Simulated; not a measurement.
Computed results, one entry a study.

### Simulated STM of Au(311)

The cell holds 8 atoms: 8 Au. Cell: a = 2.885 Å, b = 4.997 Å, c = 25.611 Å, α = 90.0°, β = 90.0°, γ = 106.8°. Vacuum lies along c.

- method: plane-wave DFT, PBE, built-in PAW; Tersoff-Hamann images (and 1 further level or step)
- program: unnamed code
- settings of one run: cutoff 420 eV, 22×12×1 k-mesh, Fermi-Dirac occupations, smearing width 0.05 eV, surface Au(311), biases (-0.3, -1, -2, 0.3, 1, 2) V, heights (3, 4.5) Å, PAW set soft 2
- cost: 4 runs, 6.4 min in all on 4 threads of Arm Neoverse V1, shared host (the runs of this entry)
- notes: The program’s warnings: xc potential rough in thin density. The in-plane cell was held at the value typed in, not relaxed. Spin-orbit coupling is left out, which matters for the bands of elements this heavy.
- work function: 5.01 eV
- filled states, sample bias -0.3 V, setpoint the mean density at 3 Å: corrugation 0.62 Å, highest over Au
- filled states, sample bias -0.3 V, setpoint the mean density at 4.5 Å: corrugation 0.37 Å, highest over Au
- filled states, sample bias -1 V, setpoint the mean density at 3 Å: corrugation 0.58 Å, highest over Au
- filled states, sample bias -1 V, setpoint the mean density at 4.5 Å: corrugation 0.31 Å, highest over Au
- filled states, sample bias -2 V, setpoint the mean density at 3 Å: corrugation 0.61 Å, highest over Au
- filled states, sample bias -2 V, setpoint the mean density at 4.5 Å: corrugation 0.31 Å, highest over Au
- empty states, sample bias +0.3 V, setpoint the mean density at 3 Å: corrugation 0.63 Å, highest over Au
- empty states, sample bias +0.3 V, setpoint the mean density at 4.5 Å: corrugation 0.30 Å, highest over Au
- empty states, sample bias +1 V, setpoint the mean density at 3 Å: corrugation 0.62 Å, highest over Au
- empty states, sample bias +1 V, setpoint the mean density at 4.5 Å: corrugation 0.28 Å, highest over Au
- empty states, sample bias +2 V, setpoint the mean density at 3 Å: corrugation 0.73 Å, highest over Au
- empty states, sample bias +2 V, setpoint the mean density at 4.5 Å: corrugation 0.38 Å, highest over Au

The bright spots lie over Au in the filled states and over Au in the empty states, with corrugations from 0.28 to 0.73 Å. Between 3 and 5 Å the density falls as exp(−2κz) with κ from 1.09 to 1.32 Å⁻¹, so the current drops by a factor of 8.9 to 14 per ångström.

[Hosts, paths, dates, database ids (printed as entryN), source tags and the programs' standing remarks are cut or masked in the printed files.]
